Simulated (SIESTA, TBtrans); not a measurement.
# Transport through 17 atomic layers of ZnSe(001), Se-terminated, between Pd(100) leads (relaxed at zero bias, lead layers held)

Which level of theory is enough for the transmission of 17 atomic layers of ZnSe(001), Se-terminated, between Pd(100) leads (relaxed at zero bias, lead layers held)? The current runs along the third cell vector; the first and last atoms are layers of the leads.

Main program and level: SIESTA 5.4.2 and TBtrans 5.4.2; PBE, numerical atomic orbitals (DZP), PseudoDojo norm-conserving files converted to PSML; other levels are named step by step, in the first sound run; inputs show where later runs differ.

Most raw output is cut from this account.

In doubt: a PseudoDojo file used here is known to give poor structures and forces, which bears on pressures, cells, forces and phonons.

## 1. Starting point

The cell holds 43 atoms: 26 Pd, 9 Se and 8 Zn. Cell: a = 3.940 Å, b = 3.940 Å, c = 50.809 Å, α = 90.0°, β = 90.0°, γ = 90.0°. Regions: left electrode layer, 8 atoms (8 Pd); scattering region, 27 atoms (10 Pd, 9 Se and 8 Zn); right electrode layer, 8 atoms (8 Pd). The structure's axis is c.

## 2. Relaxation with the leads held

Contact distances set the coupling to the leads, so they are relaxed before any transport step; the lead layers are held so that they stay copies of the electrode cell.

File RELAX.fdf:

```
SystemLabel RELAX
NumberOfAtoms 43
NumberOfSpecies 3
%block ChemicalSpeciesLabel
  1 46 Pd
  2 34 Se
  3 30 Zn
%endblock ChemicalSpeciesLabel
LatticeConstant 1.0 Ang
%block LatticeVectors
  3.940000 0.000000 0.000000
  0.000000 3.940000 0.000000
  0.000000 0.000000 50.809237
%endblock LatticeVectors
AtomicCoordinatesFormat Ang
%block AtomicCoordinatesAndAtomicSpecies
  0.000000 0.000000 0.985000 1
  1.970000 1.970000 0.985000 1
  1.970000 0.000000 2.955000 1
  0.000000 1.970000 2.955000 1
  0.000000 0.000000 4.925000 1
  1.970000 1.970000 4.925000 1
  1.970000 0.000000 6.895000 1
  0.000000 1.970000 6.895000 1
  0.000000 0.000000 8.865000 1
  1.970000 1.970000 8.865000 1
  1.970000 0.000000 10.835000 1
  0.000000 1.970000 10.835000 1
  0.000000 0.000000 12.637221 2
  1.970000 0.000000 14.110021 3
  1.970000 1.970000 15.582820 2
  0.000000 1.970000 17.055620 3
  0.000000 0.000000 18.528420 2
  1.970000 0.000000 20.001219 3
  1.970000 1.970000 21.474019 2
  0.000000 1.970000 22.946819 3
  0.000000 0.000000 24.419618 2
  1.970000 0.000000 25.892418 3
  1.970000 1.970000 27.365218 2
  0.000000 1.970000 28.838017 3
  0.000000 0.000000 30.310817 2
  1.970000 0.000000 31.783617 3
  1.970000 1.970000 33.256416 2
  0.000000 1.970000 34.729216 3
  0.000000 0.000000 36.202016 2
  1.970000 0.000000 38.004237 1
  0.000000 1.970000 38.004237 1
  0.000000 0.000000 39.974237 1
  1.970000 1.970000 39.974237 1
  1.970000 0.000000 41.944237 1
  0.000000 1.970000 41.944237 1
  0.000000 0.000000 43.914237 1
  1.970000 1.970000 43.914237 1
  1.970000 0.000000 45.884237 1
  0.000000 1.970000 45.884237 1
  0.000000 0.000000 47.854237 1
  1.970000 1.970000 47.854237 1
  1.970000 0.000000 49.824237 1
  0.000000 1.970000 49.824237 1
%endblock AtomicCoordinatesAndAtomicSpecies
XC.Functional GGA
XC.Authors PBE
PAO.BasisSize DZP
PAO.EnergyShift 0.01 Ry
PAO.SplitNorm 0.15
Mesh.Cutoff 200 Ry
ElectronicTemperature 1200 K
Spin non-polarized
MaxSCFIterations 100
SCF.MustConverge false
SCF.DM.Tolerance 0.001
SCF.H.Tolerance 0.01 eV
SCF.Mixer.Method Pulay
SCF.Mixer.Weight 0.1
SCF.Mixer.History 8
WriteMullikenPop 1
%block kgrid.MonkhorstPack
  4 0 0 0.0
  0 4 0 0.0
  0 0 1 0.0
%endblock kgrid.MonkhorstPack
Diag.ParallelOverK true
MD.TypeOfRun Broyden
MD.Steps 14
MD.MaxForceTol 0.1 eV/Ang
MD.MaxDispl 0.15 Ang
Geometry.Must.Converge false
WriteForces true
WriteMDXmol true
%block Geometry.Constraints
  atom [1 -- 8]
  atom [36 -- 43]
%endblock Geometry.Constraints
```

The run is started by

```
OMP_NUM_THREADS=1 mpirun -n 4 siesta RELAX.fdf > relax.out
```

It took 15 min on 4 MPI ranks of Arm Neoverse V2, shared host; peak memory 1.4 GiB.

Relaxation path:

| step | energy less that of the first step (eV) |
| --- | --- |
| 1 | 0.0000 |
| 2 | -0.0361 |
| 3 | -0.1345 |
| 4 | -0.1355 |

The atoms that moved most (Å):

| atom | dx | dy | dz | length |
| --- | --- | --- | --- | --- |
| Pd11 | 0.000 | 0.000 | -0.083 | 0.083 |
| Pd31 | 0.000 | 0.000 | 0.082 | 0.082 |
| Pd30 | 0.000 | 0.000 | -0.080 | 0.080 |
| Pd12 | 0.000 | 0.000 | 0.079 | 0.079 |
| Pd10 | 0.000 | 0.000 | -0.039 | 0.039 |
| Pd33 | 0.000 | 0.000 | 0.038 | 0.038 |
| Se13 | 0.000 | 0.000 | -0.034 | 0.034 |
| Se29 | 0.000 | 0.000 | 0.032 | 0.032 |

Numbers from this step:

- free energy: -171009.0055 eV
- Fermi energy: -3.820 eV
- orbitals: 808
- largest force component on a free atom: 0.07881 eV/Å
- geometry steps: 5

The path lists 4 of the run's 5 geometries; the energy of the last one is missing from the table. From the first geometry to the last the energy changes by -0.143 eV.

## 3. The electrode

This step: PBE, numerical atomic orbitals (DZP), PseudoDojo norm-conserving files converted to PSML; periodic bulk run (SIESTA 5.4.2).

System of this step: principal layer of the lead. The cell holds 8 atoms: 8 Pd. Cell: a = 3.940 Å, b = 3.940 Å, c = 7.880 Å, α = 90.0°, β = 90.0°, γ = 90.0°. The structure's axis is c.

The half-infinite leads enter through self-energies, which come from the Hamiltonian of one bulk principal layer. This run also gives the lead's Fermi level, to which the junction is matched.

File ELEC.fdf:

```
SystemLabel ELEC
NumberOfAtoms 8
NumberOfSpecies 3
%block ChemicalSpeciesLabel
  1 46 Pd
  2 34 Se
  3 30 Zn
%endblock ChemicalSpeciesLabel
LatticeConstant 1.0 Ang
%block LatticeVectors
  3.940000 0.000000 0.000000
  0.000000 3.940000 0.000000
  0.000000 0.000000 7.880000
%endblock LatticeVectors
AtomicCoordinatesFormat Ang
%block AtomicCoordinatesAndAtomicSpecies
  0.000000 0.000000 0.985000 1
  1.970000 1.970000 0.985000 1
  1.970000 0.000000 2.955000 1
  0.000000 1.970000 2.955000 1
  0.000000 0.000000 4.925000 1
  1.970000 1.970000 4.925000 1
  1.970000 0.000000 6.895000 1
  0.000000 1.970000 6.895000 1
%endblock AtomicCoordinatesAndAtomicSpecies
XC.Functional GGA
XC.Authors PBE
PAO.BasisSize DZP
PAO.EnergyShift 0.01 Ry
PAO.SplitNorm 0.15
Mesh.Cutoff 300 Ry
ElectronicTemperature 300 K
Spin non-polarized
MaxSCFIterations 200
SCF.MustConverge true
SCF.DM.Tolerance 0.0001
SCF.H.Tolerance 0.001 eV
SCF.Mixer.Method Pulay
SCF.Mixer.Weight 0.05
SCF.Mixer.History 10
WriteMullikenPop 1
%block kgrid.MonkhorstPack
  8 0 0 0.0
  0 8 0 0.0
  0 0 12 0.0
%endblock kgrid.MonkhorstPack
Diag.ParallelOverK true
TS.HS.Save true
TS.DE.Save true
```

The run is started by

```
OMP_NUM_THREADS=1 mpirun -n 4 siesta ELEC.fdf > periodic.lead.out
```

Run time: 27 s. Hardware: 4 MPI ranks; peak memory 0.89 GiB.

Numbers from this step:

* free energy: -29486.8948 eV
* Fermi energy: -5.536 eV
* orbitals: 152
* largest coupling past the next principal layer: 0 eV

SIESTA lists orbital radii in bohr. The longest on the lead's atoms, 7.50 bohr, is 3.97 Å, so two such orbitals overlap up to 7.94 Å; the nearest atoms of layers two apart are 10.05 Å apart. The projectors of the pseudopotentials let the Hamiltonian reach a little farther than the overlap.

The open system couples each principal layer to its neighbours alone. The stored Hamiltonian has no element past the next layer.

## 4. The junction at zero bias, case PBE, DZP, periodic

This step: PBE, numerical atomic orbitals (DZP), PseudoDojo norm-conserving files converted to PSML; periodic run of the junction (SIESTA 5.4.2).

System of this step: 17 atomic layers of ZnSe(001), Se-terminated, between Pd(100) leads as built, then relaxed. The cell holds 43 atoms: 26 Pd, 9 Se and 8 Zn. Cell: a = 3.940 Å, b = 3.940 Å, c = 50.809 Å, α = 90.0°, β = 90.0°, γ = 90.0°. Regions: left electrode layer, 8 atoms (8 Pd); scattering region, 27 atoms (10 Pd, 9 Se and 8 Zn); right electrode layer, 8 atoms (8 Pd). The structure's axis is c.

The junction runs as a periodic cell, and its Hamiltonian is saved for the transmission.

File DEV.fdf:

```
SystemLabel DEV
NumberOfAtoms 43
NumberOfSpecies 3
%block ChemicalSpeciesLabel
  1 46 Pd
  2 34 Se
  3 30 Zn
%endblock ChemicalSpeciesLabel
LatticeConstant 1.0 Ang
%block LatticeVectors
  3.940000 0.000000 0.000000
  0.000000 3.940000 0.000000
  0.000000 0.000000 50.809237
%endblock LatticeVectors
AtomicCoordinatesFormat Ang
%block AtomicCoordinatesAndAtomicSpecies
  0.000000 0.000000 0.985000 1
  1.970000 1.970000 0.985000 1
  1.970000 0.000000 2.955000 1
  0.000000 1.970000 2.955000 1
  0.000000 0.000000 4.925000 1
  1.970000 1.970000 4.925000 1
  1.970000 0.000000 6.895000 1
  0.000000 1.970000 6.895000 1
  0.000000 -0.000000 8.884651 1
  1.970000 1.970000 8.826204 1
  1.970000 0.000000 10.752261 1
  0.000000 1.970000 10.913589 1
  0.000000 -0.000000 12.602854 2
  1.970000 -0.000000 14.121858 3
  1.970000 1.970000 15.592644 2
  -0.000000 1.970000 17.064402 3
  0.000000 -0.000000 18.531758 2
  1.970000 0.000000 20.003943 3
  1.970000 1.970000 21.476342 2
  -0.000000 1.970000 22.948955 3
  0.000000 -0.000000 24.422451 2
  1.970000 0.000000 25.894127 3
  1.970000 1.970000 27.367840 2
  0.000000 1.970000 28.838208 3
  -0.000000 0.000000 30.310212 2
  1.970000 0.000000 31.776483 3
  1.970000 1.970000 33.247411 2
  0.000000 1.970000 34.716547 3
  -0.000000 0.000000 36.233993 2
  1.970000 0.000000 37.924334 1
  -0.000000 1.970000 38.086547 1
  0.000000 0.000000 39.951969 1
  1.970000 1.970000 40.012404 1
  1.970000 0.000000 41.948988 1
  0.000000 1.970000 41.942825 1
  0.000000 0.000000 43.914237 1
  1.970000 1.970000 43.914237 1
  1.970000 0.000000 45.884237 1
  0.000000 1.970000 45.884237 1
  0.000000 0.000000 47.854237 1
  1.970000 1.970000 47.854237 1
  1.970000 0.000000 49.824237 1
  0.000000 1.970000 49.824237 1
%endblock AtomicCoordinatesAndAtomicSpecies
XC.Functional GGA
XC.Authors PBE
PAO.BasisSize DZP
PAO.EnergyShift 0.01 Ry
PAO.SplitNorm 0.15
Mesh.Cutoff 300 Ry
ElectronicTemperature 300 K
Spin non-polarized
MaxSCFIterations 200
SCF.MustConverge true
SCF.DM.Tolerance 0.0001
SCF.H.Tolerance 0.001 eV
SCF.Mixer.Method Pulay
SCF.Mixer.Weight 0.05
SCF.Mixer.History 10
WriteMullikenPop 1
%block kgrid.MonkhorstPack
  8 0 0 0.0
  0 8 0 0.0
  0 0 2 0.0
%endblock kgrid.MonkhorstPack
%block TS.Elecs
  Left
  Right
%endblock TS.Elecs
%block TS.Elec.Left
  HS ELEC.TSHS
  DM-init bulk
  chemical-potential Left
  semi-inf-direction -A3
  electrode-position 1
  bulk true
  Eta 0.0001 eV
  Out-of-core false
  tbt.Out-of-core false
%endblock TS.Elec.Left
%block TS.Elec.Right
  HS ELEC.TSHS
  DM-init bulk
  chemical-potential Right
  semi-inf-direction +A3
  electrode-position end -1
  bulk true
  Eta 0.0001 eV
  Out-of-core false
  tbt.Out-of-core false
%endblock TS.Elec.Right
%block TS.ChemPots
  Left
  Right
%endblock TS.ChemPots
%block TS.ChemPot.Left
  mu V/2
  contour.eq
    begin
      C-Left
      T-Left
    end
%endblock TS.ChemPot.Left
%block TS.Contour.C-Left
  part circle
  from -150.0 eV + V/2 to -10 kT + V/2
  points 40
  method g-legendre
%endblock TS.Contour.C-Left
%block TS.Contour.T-Left
  part tail
  from prev to inf
  points 10
  method g-fermi
%endblock TS.Contour.T-Left
%block TS.ChemPot.Right
  mu -V/2
  contour.eq
    begin
      C-Right
      T-Right
    end
%endblock TS.ChemPot.Right
%block TS.Contour.C-Right
  part circle
  from -150.0 eV - V/2 to -10 kT - V/2
  points 40
  method g-legendre
%endblock TS.Contour.C-Right
%block TS.Contour.T-Right
  part tail
  from prev to inf
  points 10
  method g-fermi
%endblock TS.Contour.T-Right
TS.Elecs.Neglect.Principal true
TS.Contours.Eq.Pole 2.5 eV
%block TS.Contours.nEq
  neq
%endblock TS.Contours.nEq
%block TS.Contour.nEq.neq
  part line
  from -|V|/2 - 5 kT to |V|/2 + 5 kT
  delta 0.02 eV
  method mid-rule
%endblock TS.Contour.nEq.neq
Diag.ParallelOverK true
SaveElectrostaticPotential true
DM.UseSaveDM true
SolutionMethod diagon
TS.HS.Save true
```

The run is started by

```
OMP_NUM_THREADS=1 mpirun -n 4 siesta DEV.fdf > periodic.scf0.out
```

Wall time 46 min (4 MPI ranks); peak memory 1.8 GiB.

This step gave:

```yaml
free_energy: -171008.0392 eV
fermi_energy: -3.820 eV
orbitals: 808
lead_step: -0.003581 eV
```

This run is periodic; the leads' self-energies come in only at the next step. Counted from each run's Fermi level, the end layer's on-site energies lie 0.0036 eV from those of the bulk electrode, a small step on average.

## 5. T(E) at 0 V, case PBE, DZP, periodic

This step: PBE, numerical atomic orbitals (DZP), PseudoDojo norm-conserving files converted to PSML; Hamiltonian of the periodic cell between leads' self-energies (TBtrans 5.4.2).

T(E) comes from the Green function of the saved Hamiltonian with both leads attached, energy by energy.

File TBT.fdf:

```
TS.Voltage 0 eV
TBT.HS DEV.TSHS
%block TBT.k
  14 0 0 0.0
  0 14 0 0.0
  0 0 1 0.0
%endblock TBT.k
%block TBT.Contour.line
  from -1.02 eV to 1.02 eV
  delta 0.04 eV
  method mid-rule
%endblock TBT.Contour.line
TBT.T.Bulk true
TBT.DOS.Gf true
TBT.T.Eig 0
TBT.Elecs.Eta 0.0001 eV
%include DEV.fdf
```

The run is started by

```
OMP_NUM_THREADS=1 mpirun -n 4 tbtrans TBT.fdf > periodic.tbt0.out
```

The job ended after 7.3 min (4 MPI ranks; peak memory 0.25 GiB).

This step gave:

```
transmission at the Fermi level : 3.87e-4
open channels of the lead       : 3.163
conductance                     : 4.13e-4 G₀
conductance per area            : 2.06e11 S/m²
```

One spin. Transmission against energy, zero at the Fermi level:

| energy (eV) | transmission |
| --- | --- |
| -1.000 | 1.4e-4 |
| -0.960 | 1.3e-4 |
| -0.880 | 1.1e-4 |
| -0.840 | 1.1e-4 |
| -0.800 | 1.0e-4 |
| -0.720 | 9.9e-5 |
| -0.680 | 1.0e-4 |
| -0.640 | 1.0e-4 |
| -0.560 | 1.0e-4 |
| -0.520 | 1.1e-4 |
| -0.440 | 1.2e-4 |
| -0.400 | 1.3e-4 |
| -0.360 | 1.4e-4 |
| -0.280 | 1.7e-4 |
| -0.240 | 1.9e-4 |
| -0.200 | 2.1e-4 |
| -0.120 | 2.9e-4 |
| -0.080 | 3.1e-4 |
| -0.040 | 3.3e-4 |
| 0.000 | 3.9e-4 |
| 0.040 | 4.5e-4 |
| 0.080 | 7.8e-4 |
| 0.120 | 6.2e-4 |
| 0.200 | 5.5e-4 |
| 0.240 | 6.5e-4 |
| 0.280 | 7.4e-4 |
| 0.360 | 0.00151 |
| 0.400 | 0.00222 |
| 0.440 | 0.00324 |
| 0.520 | 0.00538 |
| 0.560 | 0.00561 |
| 0.640 | 0.00530 |
| 0.680 | 0.00581 |
| 0.720 | 0.00753 |
| 0.800 | 0.0185 |
| 0.840 | 0.0231 |
| 0.880 | 0.0207 |
| 0.960 | 0.0153 |
| 1.000 | 0.0163 |

At the mean Fermi level; k in fractions of b1, b2. Transmission by k, the first 40 of 100 rows:

| k1 | k2 | weight | t |
| --- | --- | --- | --- |
| -0.4286 | 0 | 0.0102 | 3.58e-5 |
| -0.3571 | 0 | 0.0102 | 1.52e-5 |
| -0.2857 | 0 | 0.0102 | 5.58e-6 |
| -0.2143 | 0 | 0.0102 | 2.20e-7 |
| -0.1429 | 0 | 0.0102 | 3.15e-5 |
| -0.07143 | 0 | 0.0102 | 0.01049 |
| 0 | 0 | 0.005102 | 0.02872 |
| 0.5 | 0 | 0.005102 | 3.20e-5 |
| -0.4286 | 0.07143 | 0.0102 | 1.66e-5 |
| -0.3571 | 0.07143 | 0.0102 | 7.14e-6 |
| -0.2857 | 0.07143 | 0.0102 | 7.78e-6 |
| -0.2143 | 0.07143 | 0.0102 | 1.21e-5 |
| -0.1429 | 0.07143 | 0.0102 | 8.32e-6 |
| -0.07143 | 0.07143 | 0.0102 | 9.03e-4 |
| 0 | 0.07143 | 0.0102 | 0.01083 |
| 0.07143 | 0.07143 | 0.0102 | 9.03e-4 |
| 0.1429 | 0.07143 | 0.0102 | 8.32e-6 |
| 0.2143 | 0.07143 | 0.0102 | 1.21e-5 |
| 0.2857 | 0.07143 | 0.0102 | 7.78e-6 |
| 0.3571 | 0.07143 | 0.0102 | 7.14e-6 |
| 0.4286 | 0.07143 | 0.0102 | 1.66e-5 |
| 0.5 | 0.07143 | 0.0102 | 1.38e-5 |
| -0.4286 | 0.1429 | 0.0102 | 3.80e-7 |
| -0.3571 | 0.1429 | 0.0102 | 5.85e-7 |
| -0.2857 | 0.1429 | 0.0102 | 9.60e-7 |
| -0.2143 | 0.1429 | 0.0102 | 1.72e-6 |
| -0.1429 | 0.1429 | 0.0102 | 1.17e-6 |
| -0.07143 | 0.1429 | 0.0102 | 1.22e-5 |
| 0 | 0.1429 | 0.0102 | 3.10e-5 |
| 0.07143 | 0.1429 | 0.0102 | 1.22e-5 |
| 0.1429 | 0.1429 | 0.0102 | 1.17e-6 |
| 0.2143 | 0.1429 | 0.0102 | 1.72e-6 |
| 0.2857 | 0.1429 | 0.0102 | 9.60e-7 |
| 0.3571 | 0.1429 | 0.0102 | 5.85e-7 |
| 0.4286 | 0.1429 | 0.0102 | 3.80e-7 |
| 0.5 | 0.1429 | 0.0102 | 1.86e-7 |
| -0.4286 | 0.2143 | 0.0102 | 1.80e-7 |
| -0.3571 | 0.2143 | 0.0102 | 3.07e-9 |
| -0.2857 | 0.2143 | 0.0102 | 1.30e-7 |
| -0.2143 | 0.2143 | 0.0102 | 5.48e-7 |

Mulliken DOS an atom, one spin over height of the atomic layer and energy from the Fermi level.

log10 of the mean of each cell in states/eV. Values, 12 rows by 16 columns:
```
-0.9 -1.1 -1.5 -1.8 -2.1 -2.2 -2.2 -2.3 -2.2 -2.2 -2.2 -1.9 -1.6 -1.2 -0.9 -0.9
-0.9 -1.1 -1.5 -1.9 -2.2 -2.2 -2.3 -2.3 -2.2 -2.3 -2.2 -1.9 -1.6 -1.2 -1.0 -1.0
-0.9 -1.1 -1.5 -1.9 -2.3 -2.6 -2.7 -2.8 -2.6 -2.6 -2.4 -2.0 -1.6 -1.2 -0.9 -0.9
-0.7 -0.7 -1.2 -1.8 -2.3 -2.7 -2.9 -3.0 -2.8 -2.7 -2.4 -1.9 -1.6 -0.7 -0.7 -0.8
-0.4 -0.6 -1.1 -1.7 -2.2 -2.7 -3.0 -3.2 -3.1 -2.8 -2.3 -1.8 -1.4 -0.6 -0.4 -0.2
-0.1 -0.3 -1.0 -1.5 -2.0 -2.6 -2.9 -3.1 -3.0 -2.7 -2.2 -1.7 -1.3 -0.4 -0.1 -0.1
 0.1 -0.2 -1.0 -1.5 -2.0 -2.6 -2.9 -3.2 -3.0 -2.7 -2.1 -1.6 -1.2 -0.4  0.1  0.2
 0.1 -0.2 -1.0 -1.5 -2.0 -2.6 -3.0 -3.2 -3.1 -2.8 -2.1 -1.6 -1.2 -0.4  0.1  0.1
 0.0 -0.3 -1.1 -1.5 -2.1 -2.7 -3.0 -3.2 -3.2 -2.8 -2.2 -1.7 -1.3 -0.5  0.0  0.0
 0.0 -0.3 -1.1 -1.6 -2.2 -2.7 -3.0 -3.2 -3.2 -2.9 -2.2 -1.8 -1.3 -0.5  0.0 -0.1
 0.0 -0.3 -1.1 -1.6 -2.2 -2.7 -2.9 -3.2 -3.1 -2.8 -2.2 -1.8 -1.4 -0.5  0.0 -0.1
 0.0 -0.3 -1.3 -1.7 -2.2 -2.7 -2.9 -3.0 -3.0 -2.8 -2.2 -1.8 -1.5 -0.5  0.0 -0.1
```
Columns: height of the atomic layer (Å) from 8.86 to 41.9 (not evenly spaced); rows upwards: energy from the Fermi level (eV) from -1 to 1.

One spin. The open channels of the lead by energy, zero at the Fermi level:

energy (eV), open channels of the lead and a bar from the least value:
```
   -1.000       4.45 ##########################
   -0.920       4.53 ###########################
   -0.800       4.30 #########################
   -0.720       4.36 #########################
   -0.600       4.65 ############################
   -0.520       4.45 ##########################
   -0.440       4.55 ###########################
   -0.320       4.73 ############################
   -0.240       4.61 ###########################
   -0.160       4.95 ##############################
   -0.040       3.65 ####################
    0.000       3.16 ################
    0.040       2.69 ############
    0.160       1.98 ######
    0.240       1.47 ##
    0.320       1.19 
    0.440       1.31 #
    0.520       1.31 #
    0.600       1.29 #
    0.720       1.33 #
    0.800       1.33 #
    0.920       1.45 ##
    1.000       1.45 ##
```

One spin; device region. Density of states, device against energy, zero at the Fermi level; read off at these points:

| energy (eV) | density of states, device (states/eV) |
| --- | --- |
| -1.000 | 9.97 |
| -0.960 | 9.80 |
| -0.880 | 9.40 |
| -0.840 | 10.1 |
| -0.800 | 11.6 |
| -0.720 | 9.89 |
| -0.680 | 10.1 |
| -0.640 | 9.27 |
| -0.560 | 9.99 |
| -0.520 | 9.60 |
| -0.440 | 10.3 |
| -0.400 | 10.8 |
| -0.360 | 11.0 |
| -0.280 | 12.6 |
| -0.240 | 12.7 |
| -0.200 | 14.3 |
| -0.160 | 15.1 |
| -0.120 | 14.0 |
| -0.080 | 13.4 |
| -0.040 | 12.5 |
| 0.000 | 11.0 |
| 0.040 | 11.4 |
| 0.080 | 9.41 |
| 0.120 | 6.47 |
| 0.200 | 12.5 |
| 0.240 | 3.59 |
| 0.280 | 1.84 |
| 0.360 | 2.31 |
| 0.400 | 2.80 |
| 0.440 | 2.81 |
| 0.520 | 1.62 |
| 0.560 | 1.39 |
| 0.640 | 1.32 |
| 0.680 | 1.30 |
| 0.720 | 1.29 |
| 0.800 | 1.30 |
| 0.840 | 1.56 |
| 0.880 | 1.49 |
| 0.960 | 1.47 |
| 1.000 | 1.48 |

The conductance is 4.1e-4 G0. By hand: With G0 = 2e²/h = 77.48 µS, G = 4.1e-4 × 77.48 µS = 0.0320 µS, a resistance of 31.3 MΩ a cell. Per area that is a resistance of 4.85 Ω µm². The largest transmission lies at normal incidence, 0.029.

(Part 1 of 2 ends here.)

[Logs are printed without paths, hosts, clocks, repeated set-up lines and the standing remarks that a program may print on its own settings, such as how far it seeks lower states.]

[Hosts, paths, dates, database ids (printed as entryN), source tags and the programs' standing remarks are cut or masked in the printed files.]
